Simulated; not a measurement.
## MgTiS3 (model cell, started as cubic perovskite with Ti in the octahedra): phonon inputs changed

Aim: a phonon run on MgTiS3 (model cell, started as cubic perovskite with Ti in the octahedra) at the usual settings, then tests of other inputs against it.

Method: DFT PBE, scalar-relativistic, plane waves, PAW; PAW set soft_1.

The structure was built from a prototype and need not be the compound's stable phase.

## (1) The structure

Symmetry: Pm-3m, No. 221, cubic system. The conventional cell has a = 4.709 Å, b = 4.709 Å, c = 4.709 Å, α = 90.00°, β = 90.00°, γ = 90.00°. Nearest to Mg lie 12 S at 3.33 Å. Ti has 6 S at 2.35 Å nearest. Nearest to S lie 2 Ti at 2.35 Å. Farther neighbours and most contacts between anions are not listed.

## (2) Linear response at the zone centre

The cell comes from relaxations at this level that are not shown. The zone centre comes first: it holds the modes that light can see, as far as symmetry allows. No field response is asked, since the mesh shows no gap.

The input, input.yaml:

```yaml
crystal:
  lattice:
    - [4.7086208483, 0.0, 0.0]
    - [0.0, 4.7086208483, 0.0]
    - [0.0, 0.0, 4.7086208483]
  atoms:
    - { symbol: Mg, position: [0.0, 0.0, 0.0] }
    - { symbol: Ti, position: [0.5, 0.5, 0.5] }
    - { symbol: S, position: [0.5, 0.5, 0.0] }
    - { symbol: S, position: [0.5, 0.0, 0.5] }
    - { symbol: S, position: [0.0, 0.5, 0.5] }
kpoints:
  mp_grid: { grid: [8, 8, 8] }
hamiltonian:
  xc: pbe
  pseudopotentials: { kind: paw, paw: { folder: soft_1 } }
scf:
  occupations: { method: methfessel_paxton, width: 0.2 }
output:
  eigenvalues: true
phonons:
  method: dfpt
```

The run is started by

```sh
$ dft run input.yaml --threads 4 --pin off --max-ram 16384MiB --backend cpu --events-out ev --progress --plain --runs-dir out
```

Numbers of over 12 decimals in the logs are rounded to 6 here.

The program printed:

```text
zone centre: on kpoints.mp_grid the ground state, and the responses unless they are solved on pairs of k-points, stand on 125 of the mesh's 512 k-points, reduced under 8 symmetry operations, with k and −k counted as one. Each operation leaves every solved displacement unchanged or reverses it
Engine: dft, aarch64-unknown-linux-gnu
Pseudopotentials: kind: paw
Pseudopotential: Mg, paw, valence charge 10, recommended cutoff 420 eV (normal), soft_1/Mg.paw
Pseudopotential: Ti, paw, valence charge 12, recommended cutoff 420 eV (normal), soft_1/Ti.paw
Pseudopotential: S, paw, valence charge 6, recommended cutoff 420 eV (normal), soft_1/S.paw
Functional definition: PBE
  parameter kappa = 0.804
  parameter beta = 0.066725
  exchange = pbe_x(kappa = kappa, mu = beta*pi^2/3)
  correlation = pbe_c(beta = beta)
Crystal: 5 atoms, lattice volume = 104.395 Å³
Basis set: ecut = 420 eV, 2007 PW (Γ), exchange–correlation on 64×64×64 points (8 copies of the dense FFT grid, shifted against one another)
Bands: 25, of which v1, the nominal top of the filled ones, is band 20 counted from 1 (19 counted from 0)
Symmetry: 48 space group operations
k-points: 125 of 512 (irreducible under 8 space group operations)
Non-local potential: Mg, projectors of the file, l = 0: 3, l = 1: 2, l = 2: 1
Non-local potential: Ti, projectors of the file, l = 0: 3, l = 1: 2, l = 2: 3, l = 3: 1
Non-local potential: S, projectors of the file, l = 0: 2, l = 1: 2, l = 2: 1
PAW form: soft (Blöchl's): semilocal exchange-correlation on the pseudo side does not see the compensation charge
PAW one-centre angular grid: Mg, 110 points (default); XC on 64 Gauss nodes
PAW one-centre angular grid: Ti, 590 points (default); XC on 64 Gauss nodes
PAW one-centre angular grid: S, 110 points (default); XC on 64 Gauss nodes
Initial density: superposition of atomic densities (chi_scale 0.1, normalization cell, long waves kept (reshape's long-wave potential 0.00 eV rms))
Initial wavefunctions: pseudopotential atomic-orbital guess
Functional: x = pbe(κ = 0.804, μ = 0.219515), c = pbe(β = 0.066725)
SCF iter   1: F=—  HF=-7134.452427 eV  |F-HF|=—  |Δ(HF+E_count)|=         —  Δρ=5.89e-2  dr2=8.64e0  ethr=3.10e-3  ⟨swp⟩=6.9  Hψ=35290  notcnv=0
automatic band count: the SCF goes on with 30 bands, as 25 were too few: they end inside the smearing window of the response
preconditioner: auto → Kerker (q_TF=auto, 2.325 Å⁻¹)  [metal: Δε(μ)=0.008 eV  Ē_g=8.775 eV  σ=0.200 eV  W_gap=0.03  n_scr=26 (ndim 8)  ℏωp=17.8 eV  f_vac=0.000  D(μ)=4.68/eV (n_scr^D=32)]
SCF iter   2: F=—  HF=-7133.699533 eV  |F-HF|=—  |Δ(HF+E_count)|=   7.53e-1  S|Δr|=    0.00e0  Δρ=2.91e-2  dr2=2.63e0  ethr=3.10e-3  ⟨swp⟩=2.0  Hψ=5642  notcnv=0  defer=165
SCF iter   3: F=—  HF=-7133.302937 eV  |F-HF|=—  |Δ(HF+E_count)|=   3.97e-1  S|Δr|=    0.00e0  Δρ=6.57e-3  dr2=1.85e-1  ethr=3.10e-3  ⟨swp⟩=3.5  Hψ=6113  notcnv=0  defer=165
SCF iter   4: F=—  HF=-7133.263240 eV  |F-HF|=—  |Δ(HF+E_count)|=   3.97e-2  S|Δr|=    0.00e0  Δρ=2.03e-3  dr2=1.22e-2  ethr=4.61e-4  ⟨swp⟩=1.6  Hψ=4736  notcnv=0  defer=180
SCF iter   5: F=—  HF=-7133.260244 eV  |F-HF|=—  |Δ(HF+E_count)|=   3.00e-3  S|Δr|=    0.00e0  Δρ=7.39e-4  dr2=5.50e-4  ethr=3.04e-5  ⟨swp⟩=2.1  Hψ=5891  notcnv=0  defer=180
SCF iter   6: F=—  HF=-7133.260014 eV  |F-HF|=—  |Δ(HF+E_count)|=   2.30e-4  S|Δr|=    0.00e0  Δρ=2.50e-4  dr2=8.49e-5  ethr=1.37e-6  ⟨swp⟩=2.5  Hψ=5738  notcnv=0  defer=180
SCF iter   7: F=—  HF=-7133.260028 eV  |F-HF|=—  |Δ(HF+E_count)|=   1.39e-5  S|Δr|=    0.00e0  Δρ=7.19e-5  dr2=4.52e-6  ethr=2.12e-7  ⟨swp⟩=2.2  Hψ=5821  notcnv=0  defer=180
SCF iter   8: F=—  HF=-7133.260034 eV  |F-HF|=—  |Δ(HF+E_count)|=   5.45e-6  S|Δr|=    0.00e0  Δρ=1.29e-5  dr2=2.21e-7  ethr=1.13e-8  ⟨swp⟩=2.0  Hψ=5029  notcnv=0  defer=180
SCF iter   9: F=—  HF=-7133.260035 eV  |F-HF|=—  |Δ(HF+E_count)|=   1.04e-6  S|Δr|=    0.00e0  Δρ=4.05e-6  dr2=2.33e-8  ethr=5.53e-10  ⟨swp⟩=2.0  Hψ=4562  notcnv=0  defer=188
SCF iter  10: F=—  HF=-7133.260035 eV  |F-HF|=—  |Δ(HF+E_count)|=   1.86e-8  S|Δr|=    0.00e0  Δρ=8.51e-7  dr2=8.59e-10  ethr=5.83e-11  ⟨swp⟩=2.2  Hψ=4968  notcnv=0  defer=188
SCF iter  11: F=—  HF=-7133.260035 eV  |F-HF|=—  |Δ(HF+E_count)|=  7.99e-10  S|Δr|=    0.00e0  Δρ=1.95e-7  dr2=4.19e-11  ethr=2.15e-12  ⟨swp⟩=2.2  Hψ=5424  notcnv=0  defer=188
SCF iter  12: F=-7133.260035 eV  HF=-7133.260035 eV  |F-HF|=1.82e-12  |Δ(HF+E_count)|=  3.82e-11  S|Δr|=    0.00e0  Δρ=5.17e-8  dr2=3.39e-12  ethr=1.00e-12  ⟨swp⟩=13.8  Hψ=20963  notcnv=0
SCF 1 converged in 12 iterations: F = -7133.260035 eV  dr2 = 3.39e-12
  greatest PAW one-centre occupation: 1.000 electrons in one spin orbital (limit 2), on the Mg atom at site 0 (counted from 0), in its partial waves of l = 0
DFPT response loops at Γ: preconditioner auto → Kerker (q_TF=auto, 2.325 Å⁻¹) (partly filled bands, converged f_vac=0.000); β = 1.00, the filter's whole step (`scf.mixing.beta` (0.50) is not read by the response loops under this deck's `scf.mixing.preconditioner`; to damp them name `kerker` or `kerker_dos`, under which they read `scf.mixing.beta`, and type it under 1.00, their step now; both keys bind the ground state too); Broyden in place of MSR1
SCF converged after 12 iterations
Stability not checked: this state was not tested for a lower state beside it, because cold or Methfessel-Paxton smearing, or corrected tetrahedra, fill the levels in a way that the test cannot read (fill_not_monotonic; see scf.lower_state_search)
Free energy (F): -7133.260035 eV
Harris-Foulkes:  -7133.260035 eV  (|F-HF|=1.82e-12)
Internal energy: -7133.255499 eV  (E = F + TS)
E sigma→0 (E₀):  -7133.258901 eV
Entropy (-TS):   -0.004536 eV (-0.907 meV/atom)
Fermi energy:    6.744362 eV
Step filling:    the computed levels leave a gap of 0.0025 eV = 0.0 smearing widths at the electron count; against every level under it full and every level over it empty, smearing changes F+E_penalty+E_count by -4.165 meV and its σ→0 estimate by -3.031 meV
--- Per-component energies (eV) ---
  E_band       = -598.243119
  E_kinetic    = 666.377019
  E_local      = -3415.665772  (includes V_loc(G=0)·N_el)
  E_nonlocal   = 358.029041
  E_hartree    = 1234.655170
  E_xc         = -408.952745
  E_vxc        = -427.190564  (∫ρ·V_xc dr)
  E_paw        = -3169.854617  (= ΣΔE_a)
  E_vpaw       = -249.102894  (= ΣTr[D̂ρ^β])
  E_aug_tail   = -0.000231  (compensation charges beyond the density's cutoff)
  E_ewald      = -2397.843363
  E_smearing   = -0.004536  (= −TS)
  E_closure    = -0.000000  (closes the sum)
  Σ components = -7133.260035   (vs F -7133.260035, Δ=0.00e0)
--- Band table (eV; the first three rows and the last of 125) ---
  k-point 0: bands = [... 16 lower, 5.4811, 6.2034, 6.2034, 6.2034, 6.2369, 6.6086, 6.6086, 6.6086, ... 6 higher]
  k-point 1: bands = [... 16 lower, 5.3711, 5.4446, 6.0339, 6.0339, 6.6173, 6.7226, 7.1285, 7.1285, ... 6 higher]
  k-point 2: bands = [... 16 lower, 4.5700, 5.1297, 6.0066, 6.0066, 6.6385, 7.4671, 7.8170, 7.8170, ... 6 higher]
  k-point 124: bands = [... 16 lower, 2.9053, 6.0356, 6.9574, 6.9574, 6.9574, 8.5181, 8.5181, 8.5181, ... 6 higher]
--- Phonons (Γ-DFPT): 4 representative perturbations + reference, on 125 of 512 k-points (Σ response iterations 12) ---
  k mesh reduced under 8 symmetry operations, with k and −k counted as one. Each operation leaves every solved displacement unchanged or reverses it
  ASR residual: 4.276e-5 → 0.000e0 eV/Å²; symmetrization residual: 5.118e-6 eV/Å²
  ASR residual per site (eV/Å²): 1.32e-5 1.85e-5 4.28e-5 4.28e-5 4.28e-5
  Γ frequencies (cm⁻¹): -195.77 -195.77 -195.77 -183.46 -183.46 -183.46 -91.80 -91.80 -91.80 0.00 0.00 0.00 361.20 361.20 361.20
  non-analytic LO–TO correction: not included (Born effective charges unavailable; polar crystals: no LO–TO splitting at Γ)
```

The job ended after 46 s (4 threads of Arm Neoverse V1, shared host; peak memory 1.3 GiB; 2.9 min of CPU time).

Numbers from this step:

- volume per atom: 20.88 Å³
- gap on the k-mesh: 0 eV
- sum-rule residual before enforcement: 4.28e-5 eV/Å²
- point group: m-3m
- highest optical mode at the zone centre (no LO-TO term): 361.2 cm⁻¹
- lowest optical zone-centre mode: -195.8 cm⁻¹

Patterns of degenerate modes are one choice out of their space. Modes at Γ, with each element's share of the kinetic energy (negative means imaginary):

| mode | frequency (cm⁻¹) | symmetry | Mg % | Ti % | S % |
| --- | --- | --- | --- | --- | --- |
| 1 | -195.8 | T2u | 0 | 0 | 100 |
| 2 | -195.8 | T2u | 0 | 0 | 100 |
| 3 | -195.8 | T2u | 0 | 0 | 100 |
| 4 | -183.5 | T1u | 68 | 2 | 30 |
| 5 | -183.5 | T1u | 68 | 2 | 30 |
| 6 | -183.5 | T1u | 68 | 2 | 30 |
| 7 | -91.8 | T1u | 17 | 59 | 24 |
| 8 | -91.8 | T1u | 17 | 59 | 24 |
| 9 | -91.8 | T1u | 17 | 59 | 24 |
| 10 | 0.0 | acoustic | 14 | 28 | 57 |
| 11 | 0.0 | acoustic | 14 | 28 | 57 |
| 12 | 0.0 | acoustic | 14 | 28 | 57 |
| 13 | 361.2 | T1u | 0 | 11 | 89 |
| 14 | 361.2 | T1u | 0 | 11 | 89 |
| 15 | 361.2 | T1u | 0 | 11 | 89 |

Displacements in mode 3 (-195.8 cm⁻¹), the largest set to 1:
```
Mg1  0.00  0.00  0.00
Ti2  0.00  0.00  0.00
S3  -0.10 -0.07  0.00
S4   0.10  0.00 -1.00
S5   0.00  0.07  1.00
```

Displacements in mode 13 (361.2 cm⁻¹), the largest set to 1:
```
Mg1  0.00  0.00 -0.02
Ti2  0.00 -0.03 -0.30
S3   0.00 -0.03  1.00
S4   0.00  0.11 -0.27
S5   0.00 -0.03 -0.27
```

Before it was imposed, the acoustic sum rule was missed by 4.3e-5 eV/Å². Small misses are needed for a sound result but don't prove that mesh and cutoff are converged. The lowest optical mode is imaginary, 195.8i cm⁻¹, so the energy falls along it.

## (3) Phonons on a q mesh

Stability and thermal properties need the whole zone. Linear response on a 4×4×4 q mesh gives force constants as far as a supercell of that size would.

input.yaml: that of step 2 with these lines changed.

```diff
@@ -22 +22,8 @@
   method: dfpt
+  qmesh: [4, 4, 4]
+  temperatures: { t_max: 1000, t_step: 50 }
+  qpath:
+    path:
+      - [[0.0, 0.0, 0.0], [0.0, 0.5, 0.0], [0.5, 0.5, 0.0], [0.0, 0.0, 0.0], [0.5, 0.5, 0.5], [0.0, 0.5, 0.0]]
+      - [[0.5, 0.5, 0.5], [0.5, 0.5, 0.0]]
+    npoints: 10
```

The program printed:

```text
[...]
Crystal: 5 atoms, lattice volume = 104.395 Å³
Basis set: ecut = 420 eV, 2007 PW (Γ), exchange–correlation on 64×64×64 points (8 copies of the dense FFT grid, shifted against one another)
Bands: 25, of which v1, the nominal top of the filled ones, is band 20 counted from 1 (19 counted from 0)
Symmetry: 48 space group operations
k-points: 35 of 512
[...]
SCF iter   1: F=—  HF=-7134.452456 eV  |F-HF|=—  |Δ(HF+E_count)|=         —  Δρ=5.89e-2  dr2=8.64e0  ethr=3.10e-3  ⟨swp⟩=7.0  Hψ=9901  notcnv=0
[...]
SCF iter  12: F=-7133.260035 eV  HF=-7133.260035 eV  |F-HF|=0.00e0  |Δ(HF+E_count)|=  3.91e-11  S|Δr|=    0.00e0  Δρ=5.34e-8  dr2=3.73e-12  ethr=1.00e-12  ⟨swp⟩=13.7  Hψ=6077  notcnv=0
SCF 1 converged in 12 iterations: F = -7133.260035 eV  dr2 = 3.73e-12
[...]
iter 1 solved again at ethr=9.35e-7 eV; its pass at ethr=3.10e-3 eV (dr2=3.74e-4 eV) is discarded
SCF iter   1: F=—  HF=-7133.260034 eV  |F-HF|=—  |Δ(HF+E_count)|=         —  Δρ=2.59e-6  dr2=1.14e-8  ethr=9.35e-7  ⟨swp⟩=3.2  Hψ=6645  notcnv=0
eigensolver tolerance schedule: the retry pair's looser diagonalisation over-reported the residual by 32868.76 of it (diagonalisation noise at an unbounded share of the residual, at the tolerance the schedule requests for it); recorded, not acted on — ethr = c·dr2/N_el stays at c = 1.0e-1
[...]
SCF iter   2: F=—  HF=-7133.260035 eV  |F-HF|=—  |Δ(HF+E_count)|=   1.67e-7  S|Δr|=    0.00e0  Δρ=1.17e-6  dr2=2.16e-9  ethr=2.84e-11  ⟨swp⟩=4.0  Hψ=2410  notcnv=0
[...]
SCF iter   7: F=-7133.260035 eV  HF=-7133.260035 eV  |F-HF|=0.00e0  |Δ(HF+E_count)|=  9.09e-12  S|Δr|=    0.00e0  Δρ=1.72e-8  dr2=6.32e-13  ethr=1.00e-12  ⟨swp⟩=2.0  Hψ=2236  notcnv=0
SCF 2 converged in 7 iterations: F = -7133.260035 eV  dr2 = 6.32e-13
phonons: the bands overlap, so this run is a metal and interpolates without the dipole-dipole term. If the crystal is really an insulator or semiconductor, its LO-TO splitting is missing
NSCF: frozen V_eff on 35 k-points
WARN: eigensolver did not converge (k=23): 1 band(s) unlocked after 2 eigensolves, warm-restarted (20 sweeps on the last) at ethr=1.33e-12 eV (storage-precision floor; scheduled 1.00e-12 eV) (lowest unlocked band 29, counted from 0; max residual 3.15e-4 eV among the unlocked bands, 3.15e-4 eV over every band; other slots of this pass that fall short are told together in one closing line; warning suppressed until the next SCF loop or pass starts)
WARN: eigensolver did not converge in 2 slots of this pass, the one above among them; of largest residual over every band (k=23): 1 band(s) unlocked (lowest unlocked band 29, counted from 0; max residual 3.15e-4 eV among the unlocked bands, 3.15e-4 eV over every band); of lowest unlocked band (k=23): band 29
[...]
DFPT response loops at q = (0, 0, 0) (fractional): preconditioner auto → Kerker (q_TF=auto, 2.325 Å⁻¹) (partly filled bands, converged f_vac=0.000); β = 1.00, the filter's whole step (`scf.mixing.beta` (0.50) is not read by the response loops under this deck's `scf.mixing.preconditioner`; to damp them name `kerker` or `kerker_dos`, under which they read `scf.mixing.beta`, and type it under 1.00, their step now; both keys bind the ground state too); Broyden in place of MSR1
[...]
SCF converged after 12 iterations
[...]
Free energy (F): -7133.260035 eV
[...]
Internal energy: -7133.255499 eV  (E = F + TS)
E sigma→0 (E₀):  -7133.258901 eV
Entropy (-TS):   -0.004536 eV (-0.907 meV/atom)
Fermi energy:    6.744362 eV
[...]
--- Band table (eV; the first three rows and the last of 35) ---
  k-point 0: bands = [... 16 lower, 5.4811, 6.2034, 6.2034, 6.2034, 6.2369, 6.6086, 6.6086, 6.6086, ... 6 higher]
  k-point 1: bands = [... 16 lower, 5.3711, 5.4446, 6.0339, 6.0339, 6.6173, 6.7226, 7.1285, 7.1285, ... 6 higher]
  k-point 2: bands = [... 16 lower, 4.5700, 5.1297, 6.0066, 6.0066, 6.6385, 7.4671, 7.8170, 7.8170, ... 6 higher]
  k-point 34: bands = [... 16 lower, 2.9053, 6.0356, 6.9574, 6.9574, 6.9574, 8.5181, 8.5181, 8.5181, ... 6 higher]
--- Phonons (Γ-DFPT): 4 representative perturbations + reference (Σ response iterations 12) ---
  ASR residual: 4.590e-5 → 0.000e0 eV/Å²; symmetrization residual: 4.708e-6 eV/Å²
  ASR residual per site (eV/Å²): 9.90e-6 1.44e-5 4.59e-5 4.59e-5 4.59e-5
[...]
--- Phonons (arbitrary-q DFPT): 10 irreducible q on the 4×4×4 mesh ---
  q = [0.0000, 0.0000, 0.0000] (star 1, of the zone-centre solve; hermiticity 7.89e-7, symmetrization 1.23e-13): -195.77 -195.77 -195.77 -183.46 -183.46 -183.46 -91.80 -91.80 -91.80 0.00 0.00 0.00 361.20 361.20 361.20
  q = [0.0000, 0.0000, 0.2500] (star 6, 9 solved perturbations in 1560 linear systems a pass and spin channel, the states on 200 of 512 k-point pairs; hermiticity 1.29e-6, symmetrization 4.69e-13): -184.36 -173.82 -173.82 -150.99 -148.32 -148.32 -85.25 -85.25 45.95 45.95 59.05 171.44 359.97 359.97 392.25
[...]
q = [0.0000, 0.2500, -0.5000] (star 12, 15 solved perturbations on 200 of 512 k-point pairs; hermiticity 1.24e-6, symmetrization 8.14e-8): -191.69 -165.13 -157.32 -150.22 -98.14 -60.07 -56.05 44.28 82.50 159.87 167.62 258.72 325.82 357.61 428.64
[...]
sum rule: each row above includes the acoustic sum rule's correction from the zone centre's row sums; it moved no ω² by more than (0.62 cm⁻¹)²
  mesh force constants: q→R imaginary residual 5.04e-19; ASR residual 4.590e-5 → 0.000e0 eV/Å²; symmetrization residual 1.599e-14 eV/Å²
  interpolated dispersion: 62 rows × 15 modes
  density of states and harmonic sums: on the 16×16×16 q-mesh, interpolated from the force constants of a 4×4×4 supercell (no non-analytic term)
  largest difference from the sums on the solved wave vectors: F 7.85e-2 eV, S 9.59e-5 and C_V 2.27e-5 eV/K
  zero-point energy: 0.114099 eV/cell   skipped modes (ω ≤ 0): 1121, of them read as no rigid motion or as one in doubt: 1118 (6.688e0 modes/cell left out, lowest -235.00 cm⁻¹)   left out of the sums: 4.46e-1 of the cell's modes: C_V's classical limit lies that fraction below 3 k_B per atom; for a crystal, a wire or a layer, F and S can be off by more, and a phonons.interpolated_qmesh denser along its periods is the remedy for the sampling
```

Run time: 16 min. Hardware: 4 threads; peak memory 3.3 GiB; 64 min of CPU time.

This step gave:

* sum-rule residual before enforcement: 4.59e-5 eV/Å²
* lowest frequency on the path: -235.0 cm⁻¹
* highest frequency on the path or at a solved wavevector: 461.6 cm⁻¹
* lowest mode on the q mesh (acoustic modes at Γ apart): -235 cm⁻¹

Frequencies (cm⁻¹) solved at each irreducible wavevector; negative means imaginary. Frequencies by wavevector, by row:

```
q in reciprocal lattice units  star  mode 1  mode 2  mode 3  mode 4  mode 13  mode 14  mode 15
                        0 0 0     1  -195.8  -195.8  -195.8  -183.5    361.2    361.2    361.2
                     0 0 0.25     6  -184.4  -173.8  -173.8    -151      360      360    392.2
                     0 0 -0.5     3  -164.7  -162.9  -162.9  -130.3      358      358    406.3
                  0 0.25 0.25    12  -191.8  -174.2  -164.2  -151.9    346.5    359.1    420.1
                  0 0.25 -0.5    12  -191.7  -165.1  -157.3  -150.2    325.8    357.6    428.6
                  0 -0.5 -0.5     3    -235  -168.1  -168.1  -137.1    257.7    356.7    437.1
               0.25 0.25 0.25     8  -185.6  -181.8  -181.8  -144.9    338.3    338.3    444.5
               0.25 0.25 -0.5    12  -194.3  -177.6  -171.1    -162    309.8    324.1    449.7
               0.25 -0.5 -0.5     6  -233.2  -184.7  -184.7  -154.3    250.9      304    455.4
               -0.5 -0.5 -0.5     1    -233    -233    -233  -160.8    241.2    241.2    461.3
```

Symmetry leaves 10 wavevectors to solve. The lowest mode among them, the acoustic zeros apart, lies at q = (0, -0.5, -0.5) and is imaginary, 235.0i cm⁻¹, so the energy falls along it.

## (4) Test: Raman on, field off

The change under test: Raman on, field off. Against the base run the input also has no q mesh and a cap on SCF iterations.

This step: DFT PBE, scalar-relativistic, plane waves, PAW.

input.yaml, the sections that differ from step 3:

```yaml
scf:
  occupations: { method: methfessel_paxton, width: 0.2 }
  max_iter: 90
phonons:
  method: dfpt
  raman: true
  dielectric: false
# crystal, kpoints, hamiltonian, output: as in step 3
```

The program printed:

```text
Error: invalid value for `phonons.raman`: set without dielectric: true under method: dfpt — Raman tensors are formed of the response to a field; remove raman, or set dielectric: true
```

Wall time 0.03 s (4 threads); peak memory 0.031 GiB.

The input was rejected at the start.

The program's message: “Error: invalid value for `phonons.raman`: set without dielectric: true under method: dfpt — Raman tensors are formed of the response to a field; remove raman, or set dielectric: true”

The fault put into the input: Raman tensors without the field response.

(Part 1 of 2 ends here.)

[Logs are printed without paths, hosts, clocks, repeated set-up lines and the standing remarks that a program may print on its own settings, such as how far it seeks lower states.]

[Hosts, paths, dates, database ids (printed as entryN), source tags and the programs' standing remarks are cut or masked in the printed files.]
